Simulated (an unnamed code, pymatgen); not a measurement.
# Powder indexing, worked

The list is the powder pattern of one crystalline phase, taken with neutrons of λ = 2.0775 Å. It contains La, Co and Ti.

The pattern is calculated, not measured: kinematic powder neutron diffraction, constant wavelength, bound coherent scattering lengths of natural elements, Lorentz factor 1/(sin² θ cos θ), nuclear scattering alone (pymatgen; no thermal factor). Listed are all lines between 0° and 90°.

```tsv
2θ (°)	d (Å)	I
23.485	5.1042	9.5
30.308	3.9736	100.0
39.819	3.0503	2.7
45.760	2.6716	0.7
46.746	2.6184	78.2
48.035	2.5521	24.6
57.579	2.1569	4.5
63.044	1.9868	6.6
64.104	1.9574	12.7
66.456	1.8956	52.5
68.510	1.8454	15.5
75.256	1.7014	0.4
76.479	1.6782	0.7
78.182	1.6474	48.2
85.856	1.5252	2.7
88.706	1.4859	6.2
```

**Task.** Index the lines, give the cell and say what the absences tell of the space group.

The lines index on tetragonal axes, where 1/d² = (h² + k²)/a² + l²/c². Least squares over the listed lines gives 1/a² = 0.053738 and 1/c² = 0.009596 Å⁻².

```
2θ (°)  1/d² obs  hkl  1/d² calc
23.485   0.03839  002    0.03838
30.308   0.06333  101    0.06333
39.819   0.10747  110    0.10748
45.760   0.14010  103    0.14010
46.746   0.14586  112    0.14586
48.035   0.15353  004    0.15353
57.579   0.21495  200    0.21495
63.044   0.25333  202    0.25333
64.104   0.26101  114    0.26101
66.456   0.27829  211    0.27829
68.510   0.29363  105    0.29364
75.256   0.34546  006    0.34545
76.479   0.35505  213    0.35505
78.182   0.36849  204    0.36849
85.856   0.42991  220    0.42990
88.706   0.45293  116    0.45293
```

Cell: a = 4.3138 Å, c = 10.2084 Å; volume 190.0 Å³.

All indices obey h+k+l=2n, so the lattice is body-centred (I). The space group sets no further condition on zones or rows. Absences alone leave I4, I-4, I4/m, I422, I4mm, I-4m2, I-42m and I4/mmm; intensities must choose among them.

The lines alone don't give the cell's content. In the model, 2 formula units of LaTi2Co2 fill the cell, 19.0 Å³ a site, density 6.16 g/cm³.

Structure used (LaTi2Co2, I4/mmm (no. 139)):

| site | atom | x | y | z |
| --- | --- | --- | --- | --- |
| 2a | La | 0 | 0 | 0 |
| 4d | Co | 1/2 | 0 | 1/4 |
| 4e | Ti | 0 | 0 | 0.3443 |

A made-up structure: cell and coordinates come from a PBE relaxation of a made-up starting structure.

Run times and hardware (LaTi2Co2), all on 4 threads of Arm Neoverse V2, shared host:

| program | run | level | atoms | k-mesh | cutoff | wall time |
| --- | --- | --- | --- | --- | --- | --- |
| pymatgen | neutron powder pattern | – | – | – | – | 1.1 s |
| unnamed code | cell relaxation | PBE, spin-polarised | 5 | 9×9×9 | 420 eV | 2.6 min |

[Logs are printed without paths, hosts, clocks, repeated set-up lines and the standing remarks that a program may print on its own settings, such as how far it seeks lower states.]

[A formula made up here can match a known compound.]
